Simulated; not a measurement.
**Hybrid functionals on random alloy of the diamond Si-C (dilute carbon) line, x = 0.0625 (64 atoms)**

The cell holds 64 atoms: 4 C and 60 Si. Cell: a = 10.699 Å, b = 10.699 Å, c = 10.699 Å, α = 90.0°, β = 90.0°, γ = 90.0°. It derives from Si (diamond Si-C (dilute carbon)) and C, repeated 2×2×2. diamond Si-C (dilute carbon): 64 atoms, 4 of 64 Si sites given to C at random, cell and internal coordinates interpolated linearly between the end members (Vegard's rule); not relaxed, displaced by a Gaussian of 0.02 A. Lattice constants are starting values near those of PBE.

```
method                                           : Kohn-Sham DFT, PBE, PAW (set soft_2), plane waves (and 7 further levels or steps)
program                                          : unnamed code
settings of one run                              : cutoff 420 eV, 1×1×1 k-mesh, fixed occupations, threads 4, repeats 1×1×1, PAW set soft 2
cost                                             : 8 runs, 9.4 min in all on 4 threads of AMD EPYC 9R14 (Zen 4), shared host (the runs of this entry)
notes                                            : One k-point samples the zone, so gaps and level spacings can miss the band edges. The geometry was built by rule, was displaced at random and isn’t relaxed at this level: its force components are 0.79 eV/Å r.m.s. The host structure and its lattice constant were typed by rule, without a check against the phase diagram.
free energy per atom                             : -611.4239 eV/atom
density                                          : 2.35 g/cm³
pressure                                         : 2.82 GPa
r.m.s. force component                           : 0.7923 eV/Å
spacing of highest filled and lowest empty level : 0.3223 eV
wall time of the 8 DFT runs                      : 9.4 min
```

In order of size, the gap is 0.224 eV (PBEsol), 0.241 eV (LDA), 0.322 eV (PBE), 0.478 eV (r2SCAN), 0.928 eV (HSE06), 1.58 eV (B3LYP) and 1.62 eV (PBE0). Among the changes of functional, dispersion, potentials or spin set against this reference that can be judged, functional PBE0 moves the forces most, by 66 meV/Å r.m.s. (8.4 %). Left aside here: functional HSE06, support functions (62 meV/Å).

[Logs are printed without paths, hosts, clocks, repeated set-up lines and the standing remarks that a program may print on its own settings, such as how far it seeks lower states.]

[Hosts, paths, dates, database ids (printed as entryN), source tags and the programs' standing remarks are cut or masked in the printed files.]
